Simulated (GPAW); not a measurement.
# Settings that the conductance of CO in line between two W chains needs, part 3 of 5

How do the numerical settings move the conductance of CO in line between two W chains?

GPAW 26.7.0; GPAW LCAO, PAW setups; Landauer transmission from Green's functions with principal layers (ASE), zero bias.

So far, transmission at the Fermi level (one spin): step 2 (the reference run) 1.78; step 3 (grid spacing 0.3 Å) 1.79; step 4 (grid spacing 0.26 Å) 1.78; step 6 (grid spacing 0.16 Å) 1.78; step 9 (another cell) 1.80.

### Step 10. Varying the width of the vacuum box, box 6 × 6 Å

The cell differs from the one that the last finished run ended in (a 5.000 → 6.000 Å, b 5.000 → 6.000 Å).

run.py reads:

```python
import json
import numpy as np
from ase import Atoms
from ase.transport.calculators import TransportCalculator
from gpaw import GPAW, FermiDirac
from gpaw.lcao.tools import get_lcao_hamiltonian
from scipy.linalg import eigh

# The junction with lead layers at both ends, along the third cell vector
device = Atoms(
    ['W', 'W', 'W', 'W', 'W', 'W', 'W', 'C', 'O', 'W', 'W', 'W', 'W', 'W', 'W', 'W'],
    positions=[
        [3.00000, 3.00000, 1.12500],
        [3.00000, 3.00000, 3.37500],
        [3.00000, 3.00000, 5.62500],
        [3.00000, 3.00000, 7.87500],
        [3.00000, 3.00000, 10.12500],
        [3.00000, 3.00000, 12.37500],
        [3.00000, 3.00000, 14.62500],
        [3.00000, 3.00000, 16.37290],
        [3.00000, 3.00000, 17.53290],
        [3.00000, 3.00000, 19.17070],
        [3.00000, 3.00000, 21.42070],
        [3.00000, 3.00000, 23.67070],
        [3.00000, 3.00000, 25.92070],
        [3.00000, 3.00000, 28.17070],
        [3.00000, 3.00000, 30.42070],
        [3.00000, 3.00000, 32.67070]],
    cell=[[6.0, 0.0, 0.0], [0.0, 6.0, 0.0], [0.0, 0.0, 33.7957]],
    pbc=True)

# One principal layer of the lead: the first 5 atoms of the device
lead = Atoms(
    ['W', 'W', 'W', 'W', 'W'],
    positions=[
        [3.00000, 3.00000, 1.12500],
        [3.00000, 3.00000, 3.37500],
        [3.00000, 3.00000, 5.62500],
        [3.00000, 3.00000, 7.87500],
        [3.00000, 3.00000, 10.12500]],
    cell=[[6.0, 0.0, 0.0], [0.0, 6.0, 0.0], [0.0, 0.0, 11.25]],
    pbc=True)

settings = dict(mode='lcao', basis='dzp', xc='PBE', h=0.18,
                occupations=FermiDirac(0.1), maxiter=250,
                mixer=dict(beta=0.1, nmaxold=8, weight=100.0),
                convergence=dict(density=0.0001))
energies = np.arange(-2, 2 + 1e-9, 0.05)
eta = 0.0001
n1, n2 = 1, 1
# k and -k transmit alike, so half of the mesh across the current serves
mesh = [(i, j) for i in range(n1) for j in range(n2) if (i, j) <= (-i % n1, -j % n2)]
weights = np.array([1 if (i, j) == (-i % n1, -j % n2) else 2 for i, j in mesh]) / (n1 * n2)


def ground_state(atoms, size, txt):
    atoms.calc = GPAW(kpts={'size': size, 'gamma': True}, symmetry={'tolerance': 1e-3}, txt=txt, **settings)
    atoms.get_potential_energy()
    return atoms.calc.get_fermi_level()


def blocks(atoms, fermi, points, nz, cells):
    """H - E_F S and S between cell 0 and the cells above it, at each point across the current."""
    kz = np.arange(nz) / nz
    calc = atoms.calc.fixed_density(kpts=[(*k, z) for k in points for z in kz], symmetry='off', txt=None)
    H, S = get_lcao_hamiltonian(calc)
    H = (H - fermi * S).reshape(len(H), len(points), nz, *S.shape[1:])
    S = S.reshape(H.shape[1:])
    phases = [np.exp(-2j * np.pi * kz * R) / nz for R in cells]
    return [(np.einsum('skzij,z->ksij', H, p), np.einsum('kzij,z->kij', S, p)) for p in phases]


def pair(a, b):
    return np.block([[a, b], [b.T.conj(), a]])


def count_channels(h, s, cells, nk=240):
    """Half the number of times that the lead's bands cross each energy, unfolded to its shortest repeat."""
    b = len(h) // cells
    bands = []
    for k in (np.arange(nk + 1) + 0.5) / nk:
        hk, sk = h[:b, :b].copy(), s[:b, :b].copy()
        for R in range(1, cells):
            phase, block = np.exp(2j * np.pi * k * R), slice(R * b, (R + 1) * b)
            hk += h[:b, block] * phase + (h[:b, block] * phase).T.conj()
            sk += s[:b, block] * phase + (s[:b, block] * phase).T.conj()
        bands.append(eigh(hk, sk, eigvals_only=True))
    below = np.array(bands)[:, :, None] < energies
    return (below[1:] != below[:-1]).sum((0, 1)) / 2


fermi_lead = ground_state(lead, (1, 1, 10), 'lead.txt')
fermi_device = ground_state(device, (1, 1, 3), 'device.txt')
T, channels, eigen, tail, misfit, shifts = [], [], [], 0.0, 0.0, []
for first in range(0, len(mesh), 434):
    points = [(i / n1, j / n2) for i, j in mesh[first:first + 434]]
    (H0k, S0k), (H1k, S1k), (H2k, _) = blocks(lead, fermi_lead, points, 5, range(3))
    [(Hk, Sk)] = blocks(device, fermi_device, points, 2, [0])
    tail = max(tail, abs(H2k).max())
    for H0, S0, H1, S1, H, S in zip(H0k, S0k, H1k, S1k, Hk, Sk):
        n = len(S0)
        # Shift the lead onto the potential of the device's first layer
        shift = ((H[:, 0, 0] - H0[:, 0, 0]) / S0[0, 0]).real.mean()
        shifts.append(shift)
        misfit = max(misfit, abs(H[:, :n, :n] - H0 - shift * S0).max())
        Tk, Ck, Ek = [], [], []
        for s in range(len(H)):
            t = s % len(H0)  # a lead without moments serves both spins
            h1, s1 = pair(H0[t] + shift * S0, H1[t] + shift * S1), pair(S0, S1)
            leads = dict(h1=h1, s1=s1, energies=energies, eta=eta, eta1=eta, eta2=eta)
            calc = TransportCalculator(h=H[s], s=S, eigenchannels=0, **leads)
            Tk.append(calc.get_transmission())
            Ck.append(count_channels(h1, s1, 10))
        T.append(Tk)
        channels.append(Ck)
        eigen.append(Ek)
T, channels = np.array(T), np.array(channels)
mean, open_channels = np.einsum('kse,k->se', T, weights), np.einsum('kse,k->se', channels, weights)

print(f'basis functions: device {len(S)}, principal layer {n}')
print(f'Fermi level: lead {fermi_lead:.4f} eV, device {fermi_device:.4f} eV; lead shifted by {np.mean(shifts):.4f} eV')
print(f'largest coupling past the next layer {tail:.2e} eV, largest misfit of the first layer {misfit:.3f} eV')
print('  E-E_F (eV)   ' + 'T (one spin)  channels')
for e, t, c in zip(energies, mean.T, open_channels.T):
    print(f'{e:10.3f}  ', *[f'{x:11.4e}' for x in t], *[f'{x:9.4f}' for x in c])

kT = 8.617333e-5 * 200
fine = np.linspace(energies[0], energies[-1], 4001)
both = np.exp(np.interp(fine, energies, np.log(np.maximum(mean.sum(0) * 2 / len(mean), 1e-30))))
fermi = lambda mu: 1 / (1 + np.exp(np.clip((fine - mu) / kT, -200, 200)))
slope = fermi(0) * (1 - fermi(0)) / kT
G = np.trapezoid(both * slope, fine) / 2
seebeck = -np.trapezoid(both * slope * fine, fine) / (2 * G * 200) * 1e6
print(f'conductance at 200 K: {G:.5g} G0 a cell; thermopower {seebeck:.4g} uV/K')
bias = [0.1, 0.2, 0.5, 1.0, 1.5, 2.0]
current = [38.74 * np.trapezoid(both * (fermi(V / 2) - fermi(-V / 2)), fine) for V in bias]
for V, I in zip(bias, current):
    print(f'current from the zero-bias T(E) at {V} V: {I:.5g} uA')
zero = abs(energies).argmin()
json.dump(dict(energies=energies.tolist(), T=mean.tolist(), channels=open_channels.tolist(), G=G, seebeck=seebeck,
               bias=bias, current=current, tail=tail, misfit=misfit, shift=np.mean(shifts), n_device=len(S), n_lead=n,
               fermi=[fermi_lead, fermi_device], energy=device.get_potential_energy(),
               moments=device.get_magnetic_moments().tolist(), mesh=mesh, weights=weights.tolist(),
               T_k=T[:, :, zero].tolist(), eigen=np.array(eigen[0]).tolist()), open('result.json', 'w'))
```

Command:

```console
$ OMP_NUM_THREADS=1 OPENBLAS_NUM_THREADS=2 python run.py
```

The log of the run:

```text
basis functions: device 432, principal layer 145
Fermi level: lead -0.6818 eV, device -0.7751 eV; lead shifted by -0.0014 eV
largest coupling past the next layer 7.88e-06 eV, largest misfit of the first layer 0.105 eV
  E-E_F (eV)   T (one spin)  [channel counts left out]
    -2.000    1.5672e+00
    -1.950    1.5771e+00
    -1.900    1.5866e+00
    -1.850    1.5954e+00
    -1.800    1.6035e+00
    -1.750    1.6109e+00
    -1.700    1.6176e+00
    -1.650    1.6236e+00
    -1.600    1.6289e+00
    -1.550    1.6338e+00
    -1.500    1.6382e+00
    -1.450    1.6425e+00
    -1.400    1.6466e+00
    -1.350    1.6509e+00
    -1.300    1.6554e+00
    -1.250    1.6602e+00
[...]
1.650    1.5526e+00
     1.700    1.5352e+00
     1.750    1.5158e+00
     1.800    1.4942e+00
     1.850    1.4705e+00
     1.900    1.4445e+00
     1.950    1.4162e+00
     2.000    1.3867e+00
conductance at 200 K: 1.7893 G0 a cell; thermopower 0.2182 uV/K
current from the zero-bias T(E) at 0.1 V: 13.862 uA
current from the zero-bias T(E) at 0.2 V: 27.716 uA
current from the zero-bias T(E) at 0.5 V: 69.16 uA
current from the zero-bias T(E) at 1.0 V: 137.47 uA
current from the zero-bias T(E) at 1.5 V: 204.39 uA
current from the zero-bias T(E) at 2.0 V: 269.86 uA
```

Run time: 4.7 min. Hardware: 2 threads of Intel Xeon 6975P-C (Granite Rapids), shared host; peak memory 1.4 GiB.

This step gave:

```
conductance                                    : 1.789 G₀
largest coupling past the next principal layer : 7.88e-6 eV
largest misfit of the first principal layer    : 0.1052 eV
shift that aligns the lead                     : -0.001354 eV
transmission at the Fermi level (one spin)     : 1.790
```

One spin. Table of transmission, zone mean by energy, zero at the Fermi level:

energy (eV), transmission, zone mean and a bar from the least value:
```
    -2.00       1.57 #############
    -1.85       1.60 ###############
    -1.70       1.62 #################
    -1.60       1.63 ##################
    -1.45       1.64 ###################
    -1.30       1.66 ####################
    -1.15       1.67 #####################
    -1.05       1.68 ######################
    -0.90       1.71 ########################
    -0.75       1.74 ##########################
    -0.60       1.76 ###########################
    -0.50       1.78 ############################
    -0.35       1.79 ##############################
    -0.20       1.80 ##############################
    -0.05       1.79 ##############################
     0.00       1.79 #############################
     0.05       1.79 #############################
     0.20       1.77 ############################
     0.35       1.74 ##########################
     0.50       1.72 ########################
     0.60       1.70 #######################
     0.75       1.68 #####################
     0.90       1.66 ####################
     1.05       1.65 ###################
     1.15       1.64 ###################
     1.30       1.63 #################
     1.45       1.60 ################
     1.60       1.57 #############
     1.70       1.54 ###########
     1.85       1.47 ######
     2.00       1.39
```

Not self-consistent under bias; the bias window is split evenly. Current through one cell, from the zero-bias transmission against bias:

| bias (V) | current through one cell, from the zero-bias transmission (μA) |
| --- | --- |
| 0.100 | 13.9 |
| 0.200 | 27.7 |
| 0.500 | 69.2 |
| 1.000 | 137 |
| 1.500 | 204 |
| 2.000 | 270 |

The conductance, 1.79 G₀, lies 0.3 % above that of the base run.

### Step 11. Width of the vacuum box, box 7.5 × 7.5 Å

The cell differs from the one that the last finished run ended in (a 6.000 → 7.500 Å, b 6.000 → 7.500 Å).

run.py: that of step 10 with these lines changed.

```diff
@@ -12,19 +12,19 @@
     positions=[
-        [3.00000, 3.00000, 1.12500],
-        [3.00000, 3.00000, 3.37500],
-        [3.00000, 3.00000, 5.62500],
-        [3.00000, 3.00000, 7.87500],
-        [3.00000, 3.00000, 10.12500],
-        [3.00000, 3.00000, 12.37500],
-        [3.00000, 3.00000, 14.62500],
-        [3.00000, 3.00000, 16.37290],
-        [3.00000, 3.00000, 17.53290],
-        [3.00000, 3.00000, 19.17070],
-        [3.00000, 3.00000, 21.42070],
-        [3.00000, 3.00000, 23.67070],
-        [3.00000, 3.00000, 25.92070],
-        [3.00000, 3.00000, 28.17070],
-        [3.00000, 3.00000, 30.42070],
-        [3.00000, 3.00000, 32.67070]],
-    cell=[[6.0, 0.0, 0.0], [0.0, 6.0, 0.0], [0.0, 0.0, 33.7957]],
+        [3.75000, 3.75000, 1.12500],
+        [3.75000, 3.75000, 3.37500],
+        [3.75000, 3.75000, 5.62500],
+        [3.75000, 3.75000, 7.87500],
+        [3.75000, 3.75000, 10.12500],
+        [3.75000, 3.75000, 12.37500],
+        [3.75000, 3.75000, 14.62500],
+        [3.75000, 3.75000, 16.37290],
+        [3.75000, 3.75000, 17.53290],
+        [3.75000, 3.75000, 19.17070],
+        [3.75000, 3.75000, 21.42070],
+        [3.75000, 3.75000, 23.67070],
+        [3.75000, 3.75000, 25.92070],
+        [3.75000, 3.75000, 28.17070],
+        [3.75000, 3.75000, 30.42070],
+        [3.75000, 3.75000, 32.67070]],
+    cell=[[7.5, 0.0, 0.0], [0.0, 7.5, 0.0], [0.0, 0.0, 33.7957]],
     pbc=True)
@@ -35,8 +35,8 @@
     positions=[
-        [3.00000, 3.00000, 1.12500],
-        [3.00000, 3.00000, 3.37500],
-        [3.00000, 3.00000, 5.62500],
-        [3.00000, 3.00000, 7.87500],
-        [3.00000, 3.00000, 10.12500]],
-    cell=[[6.0, 0.0, 0.0], [0.0, 6.0, 0.0], [0.0, 0.0, 11.25]],
+        [3.75000, 3.75000, 1.12500],
+        [3.75000, 3.75000, 3.37500],
+        [3.75000, 3.75000, 5.62500],
+        [3.75000, 3.75000, 7.87500],
+        [3.75000, 3.75000, 10.12500]],
+    cell=[[7.5, 0.0, 0.0], [0.0, 7.5, 0.0], [0.0, 0.0, 11.25]],
     pbc=True)
```

The log of the run:

```text
basis functions: device 432, principal layer 145
Fermi level: lead -1.9405 eV, device -1.9996 eV; lead shifted by 0.0150 eV
largest coupling past the next layer 7.88e-06 eV, largest misfit of the first layer 0.105 eV
  E-E_F (eV)   T (one spin)  [channel counts left out]
    -2.000    1.5689e+00
    -1.950    1.5784e+00
    -1.900    1.5876e+00
[...]
1.950    5.4542e-02
     2.000    5.3241e-02
conductance at 200 K: 1.7835 G0 a cell; thermopower 0.1924 uV/K
current from the zero-bias T(E) at 0.1 V: 13.818 uA
current from the zero-bias T(E) at 0.2 V: 27.63 uA
current from the zero-bias T(E) at 0.5 V: 68.976 uA
current from the zero-bias T(E) at 1.0 V: 137.31 uA
current from the zero-bias T(E) at 1.5 V: 204.55 uA
current from the zero-bias T(E) at 2.0 V: 270.56 uA
```

Elapsed: 3.4 min, on 2 threads; peak memory 1.5 GiB.

The conductance equals that of the base run to 0.2 %.

### Step 12. Width of the vacuum box, box 11 × 11 Å

The cell differs from the one that the last finished run ended in (a 7.500 → 11.000 Å, b 7.500 → 11.000 Å).

run.py: that of step 11 with these lines changed.

```diff
@@ -12,19 +12,19 @@
     positions=[
-        [3.75000, 3.75000, 1.12500],
-        [3.75000, 3.75000, 3.37500],
-        [3.75000, 3.75000, 5.62500],
-        [3.75000, 3.75000, 7.87500],
-        [3.75000, 3.75000, 10.12500],
-        [3.75000, 3.75000, 12.37500],
-        [3.75000, 3.75000, 14.62500],
-        [3.75000, 3.75000, 16.37290],
-        [3.75000, 3.75000, 17.53290],
-        [3.75000, 3.75000, 19.17070],
-        [3.75000, 3.75000, 21.42070],
-        [3.75000, 3.75000, 23.67070],
-        [3.75000, 3.75000, 25.92070],
-        [3.75000, 3.75000, 28.17070],
-        [3.75000, 3.75000, 30.42070],
-        [3.75000, 3.75000, 32.67070]],
-    cell=[[7.5, 0.0, 0.0], [0.0, 7.5, 0.0], [0.0, 0.0, 33.7957]],
+        [5.50000, 5.50000, 1.12500],
+        [5.50000, 5.50000, 3.37500],
+        [5.50000, 5.50000, 5.62500],
+        [5.50000, 5.50000, 7.87500],
+        [5.50000, 5.50000, 10.12500],
+        [5.50000, 5.50000, 12.37500],
+        [5.50000, 5.50000, 14.62500],
+        [5.50000, 5.50000, 16.37290],
+        [5.50000, 5.50000, 17.53290],
+        [5.50000, 5.50000, 19.17070],
+        [5.50000, 5.50000, 21.42070],
+        [5.50000, 5.50000, 23.67070],
+        [5.50000, 5.50000, 25.92070],
+        [5.50000, 5.50000, 28.17070],
+        [5.50000, 5.50000, 30.42070],
+        [5.50000, 5.50000, 32.67070]],
+    cell=[[11.0, 0.0, 0.0], [0.0, 11.0, 0.0], [0.0, 0.0, 33.7957]],
     pbc=True)
@@ -35,8 +35,8 @@
     positions=[
-        [3.75000, 3.75000, 1.12500],
-        [3.75000, 3.75000, 3.37500],
-        [3.75000, 3.75000, 5.62500],
-        [3.75000, 3.75000, 7.87500],
-        [3.75000, 3.75000, 10.12500]],
-    cell=[[7.5, 0.0, 0.0], [0.0, 7.5, 0.0], [0.0, 0.0, 11.25]],
+        [5.50000, 5.50000, 1.12500],
+        [5.50000, 5.50000, 3.37500],
+        [5.50000, 5.50000, 5.62500],
+        [5.50000, 5.50000, 7.87500],
+        [5.50000, 5.50000, 10.12500]],
+    cell=[[11.0, 0.0, 0.0], [0.0, 11.0, 0.0], [0.0, 0.0, 11.25]],
     pbc=True)
```

The log of the run:

```text
basis functions: device 432, principal layer 145
Fermi level: lead -3.2268 eV, device -3.2500 eV; lead shifted by 0.0125 eV
largest coupling past the next layer 7.88e-06 eV, largest misfit of the first layer 0.104 eV
  E-E_F (eV)   T (one spin)  [channel counts left out]
    -2.000    1.5699e+00
    -1.950    1.5792e+00
    -1.900    1.5882e+00
[...]
1.950    5.2124e-02
     2.000    5.1050e-02
conductance at 200 K: 1.7847 G0 a cell; thermopower 0.1668 uV/K
current from the zero-bias T(E) at 0.1 V: 13.827 uA
current from the zero-bias T(E) at 0.2 V: 27.65 uA
current from the zero-bias T(E) at 0.5 V: 69.037 uA
current from the zero-bias T(E) at 1.0 V: 137.5 uA
current from the zero-bias T(E) at 1.5 V: 204.98 uA
current from the zero-bias T(E) at 2.0 V: 271.38 uA
```

Run time: 3.7 min. Hardware: 2 threads; peak memory 2.3 GiB.

One spin. Table of transmission, zone mean by energy, zero at the Fermi level:

| energy (eV) | transmission, zone mean |
| --- | --- |
| -2.000 | 1.57 |
| -1.800 | 1.61 |
| -1.600 | 1.63 |
| -1.400 | 1.66 |
| -1.200 | 1.68 |
| -1.000 | 1.71 |
| -0.800 | 1.74 |
| -0.600 | 1.77 |
| -0.400 | 1.78 |
| -0.200 | 1.79 |
| 0.000 | 1.78 |
| 0.200 | 1.77 |
| 0.400 | 1.75 |
| 0.600 | 1.72 |
| 0.800 | 1.71 |
| 1.000 | 1.69 |
| 1.200 | 1.68 |
| 1.400 | 1.65 |
| 1.600 | 1.65 |
| 1.800 | 0.0549 |
| 2.000 | 0.0511 |

The conductance equals that of the base run to 0.2 %.

### Step 13. Width of the vacuum box, box 13 × 13 Å

The cell differs from the one that the last finished run ended in (a 11.000 → 13.000 Å, b 11.000 → 13.000 Å).

run.py: that of step 12 with these lines changed.

```diff
@@ -12,19 +12,19 @@
     positions=[
-        [5.50000, 5.50000, 1.12500],
-        [5.50000, 5.50000, 3.37500],
-        [5.50000, 5.50000, 5.62500],
-        [5.50000, 5.50000, 7.87500],
-        [5.50000, 5.50000, 10.12500],
-        [5.50000, 5.50000, 12.37500],
-        [5.50000, 5.50000, 14.62500],
-        [5.50000, 5.50000, 16.37290],
-        [5.50000, 5.50000, 17.53290],
-        [5.50000, 5.50000, 19.17070],
-        [5.50000, 5.50000, 21.42070],
-        [5.50000, 5.50000, 23.67070],
-        [5.50000, 5.50000, 25.92070],
-        [5.50000, 5.50000, 28.17070],
-        [5.50000, 5.50000, 30.42070],
-        [5.50000, 5.50000, 32.67070]],
-    cell=[[11.0, 0.0, 0.0], [0.0, 11.0, 0.0], [0.0, 0.0, 33.7957]],
+        [6.50000, 6.50000, 1.12500],
+        [6.50000, 6.50000, 3.37500],
+        [6.50000, 6.50000, 5.62500],
+        [6.50000, 6.50000, 7.87500],
+        [6.50000, 6.50000, 10.12500],
+        [6.50000, 6.50000, 12.37500],
+        [6.50000, 6.50000, 14.62500],
+        [6.50000, 6.50000, 16.37290],
+        [6.50000, 6.50000, 17.53290],
+        [6.50000, 6.50000, 19.17070],
+        [6.50000, 6.50000, 21.42070],
+        [6.50000, 6.50000, 23.67070],
+        [6.50000, 6.50000, 25.92070],
+        [6.50000, 6.50000, 28.17070],
+        [6.50000, 6.50000, 30.42070],
+        [6.50000, 6.50000, 32.67070]],
+    cell=[[13.0, 0.0, 0.0], [0.0, 13.0, 0.0], [0.0, 0.0, 33.7957]],
     pbc=True)
@@ -35,8 +35,8 @@
     positions=[
-        [5.50000, 5.50000, 1.12500],
-        [5.50000, 5.50000, 3.37500],
-        [5.50000, 5.50000, 5.62500],
-        [5.50000, 5.50000, 7.87500],
-        [5.50000, 5.50000, 10.12500]],
-    cell=[[11.0, 0.0, 0.0], [0.0, 11.0, 0.0], [0.0, 0.0, 11.25]],
+        [6.50000, 6.50000, 1.12500],
+        [6.50000, 6.50000, 3.37500],
+        [6.50000, 6.50000, 5.62500],
+        [6.50000, 6.50000, 7.87500],
+        [6.50000, 6.50000, 10.12500]],
+    cell=[[13.0, 0.0, 0.0], [0.0, 13.0, 0.0], [0.0, 0.0, 11.25]],
     pbc=True)
```

The log of the run:

```text
basis functions: device 432, principal layer 145
Fermi level: lead -3.5578 eV, device -3.5705 eV; lead shifted by 0.0119 eV
largest coupling past the next layer 7.88e-06 eV, largest misfit of the first layer 0.104 eV
  E-E_F (eV)   T (one spin)  [channel counts left out]
    -2.000    1.5699e+00
    -1.950    1.5792e+00
    -1.900    1.5882e+00
[...]
1.950    5.2115e-02
     2.000    5.1044e-02
conductance at 200 K: 1.7847 G0 a cell; thermopower 0.1662 uV/K
current from the zero-bias T(E) at 0.1 V: 13.827 uA
current from the zero-bias T(E) at 0.2 V: 27.649 uA
current from the zero-bias T(E) at 0.5 V: 69.036 uA
current from the zero-bias T(E) at 1.0 V: 137.5 uA
current from the zero-bias T(E) at 1.5 V: 204.99 uA
current from the zero-bias T(E) at 2.0 V: 271.4 uA
```

It took 4 min on 2 threads; peak memory 2.9 GiB.

One spin. Transmission, zone mean against energy, zero at the Fermi level:

| energy (eV) | transmission, zone mean |
| --- | --- |
| -2.00 | 1.57 |
| -1.90 | 1.59 |
| -1.80 | 1.61 |
| -1.70 | 1.62 |
| -1.55 | 1.64 |
| -1.45 | 1.65 |
| -1.35 | 1.66 |
| -1.25 | 1.67 |
| -1.15 | 1.69 |
| -1.05 | 1.70 |
| -0.90 | 1.72 |
| -0.80 | 1.74 |
| -0.70 | 1.75 |
| -0.60 | 1.77 |
| -0.50 | 1.78 |
| -0.40 | 1.78 |
| -0.25 | 1.79 |
| -0.20 | 1.79 |
| -0.15 | 1.79 |
| -0.05 | 1.79 |
| 0.00 | 1.78 |
| 0.05 | 1.78 |
| 0.15 | 1.77 |
| 0.25 | 1.76 |
| 0.40 | 1.75 |
| 0.50 | 1.74 |
| 0.60 | 1.72 |
| 0.70 | 1.72 |
| 0.80 | 1.71 |
| 0.90 | 1.70 |
| 1.05 | 1.69 |
| 1.15 | 1.68 |
| 1.25 | 1.67 |
| 1.35 | 1.66 |
| 1.45 | 1.64 |
| 1.55 | 1.65 |
| 1.70 | 0.0565 |
| 1.80 | 0.0549 |
| 1.90 | 0.0531 |
| 2.00 | 0.0510 |

The conductance equals that of the base run to 0.2 %.

(Part 3 of 5 ends here.)

[Logs are printed without paths, hosts, clocks, repeated set-up lines and the standing remarks that a program may print on its own settings, such as how far it seeks lower states.]

[Hosts, paths, dates, database ids (printed as entryN), source tags and the programs' standing remarks are cut or masked in the printed files.]
